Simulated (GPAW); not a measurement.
# Screening of a field by puckered GeSe monolayer, part 2 of 2

Aim: the dipole that a field along the normal induces in puckered GeSe monolayer.

GPAW 26.7.0; GPAW, PAW setups; layer in a repeated cell with vacuum, relaxation of atoms and in-plane cell (the session's first sound run).

So far, upper work function (eV): step 3 (the slab's potential) 3.99.

## (6) Field on

File run.py:

```python
import json
import numpy as np
from ase import Atoms
from gpaw import GPAW, PW
from gpaw.external import ConstantElectricField

slab = Atoms(
    ['Ge', 'Se', 'Se', 'Ge'],
    positions=[
        [0.17928, 0.00000, 7.09717],
        [1.94743, 1.98916, 7.00000],
        [4.07421, 0.00000, 9.61104],
        [2.30606, 1.98916, 9.51382]],
    cell=[[4.25356, -0.0, 0.0], [0.0, 3.97833, 0.0], [0.0, 0.0, 16.611]],
    pbc=[True, True, False])

slab.calc = GPAW(mode=PW(400), xc='PBE', kpts={'size': (7, 7, 1), 'gamma': True},
                 occupations={'name': 'fermi-dirac', 'width': 0.05}, nbands='200%',
                 convergence={'density': 1e-05}, maxiter=200,
                 poissonsolver={'dipolelayer': 'xy'},
                 external=ConstantElectricField(-0.05, [0, 0, 1]),
                 symmetry={'tolerance': 1e-3}, txt='slab.txt')
result = {}
energy = slab.get_potential_energy()
fermi = slab.calc.get_fermi_level()
v = slab.calc.get_electrostatic_potential().mean((0, 1)) - fermi
n = slab.calc.get_pseudo_density().mean((0, 1))
L = slab.cell[2, 2]
z = np.arange(len(v)) * L / len(v)
low, high = slab.positions[:, 2].min(), slab.positions[:, 2].max()
below, above = np.interp([low - 4.8, high + 4.8], z, v)
slopes = [np.interp(x, z, np.gradient(v, z)) for x in (low - 4.8, high + 4.8)]
eps = np.array([[slab.calc.get_eigenvalues(k, s) for k in range(len(slab.calc.get_ibz_k_points()))]
                for s in range(slab.calc.get_number_of_spins())]) - fermi
top, bottom = eps[eps < 0].max(), eps[eps > 0].min()
dipole = slab.get_dipole_moment()[2]
print(f'energy {energy:.4f} eV, Fermi level {fermi:.4f} eV, dipole {dipole:.5f} e A')
print(f'potential 4.8 A off the faces, from the Fermi level: lower {below:.4f} eV, upper {above:.4f} eV')
print(f'slope of the potential there: lower {slopes[0]:.5f}, upper {slopes[1]:.5f} eV/A')
print(f'nearest levels on the mesh: {top:.4f} and {bottom:.4f} eV')
print('magnetic moment', round(slab.get_magnetic_moment(), 3))
result.update(energy=energy, fermi=fermi, dipole=dipole, below=below, above=above, slopes=slopes, edges=[top, bottom],
              z=z.tolist(), v=v.tolist(), n=n.tolist(), positions=slab.positions.tolist(),
              forces=slab.get_forces(apply_constraint=False).tolist(), moments=slab.get_magnetic_moments().tolist())
json.dump(result, open('result.json', 'w'))
```

The run is started by

```bash
$ OMP_NUM_THREADS=1 OPENBLAS_NUM_THREADS=1 python run.py
```

It took 38 s on 1 thread of Arm Neoverse V1, shared host; peak memory 0.24 GiB.

## (7) Field on

run.py: that of step 6 with these lines changed.

```diff
@@ -20,3 +20,3 @@
                  poissonsolver={'dipolelayer': 'xy'},
-                 external=ConstantElectricField(-0.05, [0, 0, 1]),
+                 external=ConstantElectricField(0.05, [0, 0, 1]),
                  symmetry={'tolerance': 1e-3}, txt='slab.txt')
```

Elapsed: 38 s, on 1 thread; peak memory 0.24 GiB.

## (8) Field on

run.py: that of step 7 with these lines changed.

```diff
@@ -20,3 +20,3 @@
                  poissonsolver={'dipolelayer': 'xy'},
-                 external=ConstantElectricField(0.05, [0, 0, 1]),
+                 external=ConstantElectricField(0.1, [0, 0, 1]),
                  symmetry={'tolerance': 1e-3}, txt='slab.txt')
```

Run time: 38 s. Hardware: 1 thread; peak memory 0.24 GiB.

The dipole is now 0.0476 e Å, against 0.0011 in the run without a field.

## (9) Field on

run.py: that of step 8 with these lines changed.

```diff
@@ -20,3 +20,3 @@
                  poissonsolver={'dipolelayer': 'xy'},
-                 external=ConstantElectricField(0.1, [0, 0, 1]),
+                 external=ConstantElectricField(0.2, [0, 0, 1]),
                  symmetry={'tolerance': 1e-3}, txt='slab.txt')
```

Elapsed: 38 s, on 1 thread; peak memory 0.24 GiB.

The dipole is now 0.0951 e Å, against 0.0011 in the run without a field.

## (10) In a field

run.py: that of step 9 with these lines changed.

```diff
@@ -20,3 +20,3 @@
                  poissonsolver={'dipolelayer': 'xy'},
-                 external=ConstantElectricField(0.2, [0, 0, 1]),
+                 external=ConstantElectricField(0.3, [0, 0, 1]),
                  symmetry={'tolerance': 1e-3}, txt='slab.txt')
```

It took 38 s on 1 thread; peak memory 0.24 GiB.

The dipole is now 0.143 e Å, against 0.0011 in the run without a field.

## (11) The series

The members are put on one axis.

This step: induced dipole against applied field (GPAW 26.7.0).

The dipole along the normal by field:

```
field (V/Å)  dipole along the normal (e·Å)
     -0.200                        -0.0952
     -0.100                        -0.0476
     -0.050                        -0.0238
      0.000                        0.00115
      0.050                         0.0238
      0.100                         0.0476
      0.200                         0.0951
      0.300                          0.143
```

## (12) Summary of results

* work function, both faces (Fermi level placed in the gap by the smearing): 3.99 eV
* ionisation energy from the upper face (highest filled level on the mesh): 4.60 eV
* electron affinity from the upper face (lowest empty Kohn-Sham level on the mesh): 3.35 eV
* dipole along the normal: 0.0011 e Å, near the numerical noise
* induced dipole per field: 0.476 e Å per V/Å
* out-of-plane polarisability per area, α/(ε0 A): 5.09 Å

What this shows: The field induces 0.476 e Å per V/Å, a polarisable thickness α/(ε0 A) of 5.09 Å beside 2.61 Å between the outermost nuclei. A perfect conductor would give the distance between its two image planes; a dielectric of thickness t gives t(1 - 1/ε). The levels nearest the Fermi level on the mesh lie 1.25 eV apart, so the slab is gapped there: the smearing puts the Fermi level inside the gap, and from either face the ionisation energy is the work function plus 0.61 eV. Both are Kohn-Sham levels on the mesh, and semilocal gaps are too small, so the affinity tends to come out too large and the ionisation energy too small. The induced dipole is linear in the field over this range. The small printed dipole stands for a step of -12 meV from the lower to the upper face, and the probes find 0.073 meV; values this small are near the numerical noise of both. The layer's cell and atoms come from the relaxation; spin-orbit coupling and temperature are left out.

[Logs are printed without paths, hosts, clocks, repeated set-up lines and the standing remarks that a program may print on its own settings, such as how far it seeks lower states.]

[Hosts, paths, dates, database ids (printed as entryN), source tags and the programs' standing remarks are cut or masked in the printed files.]
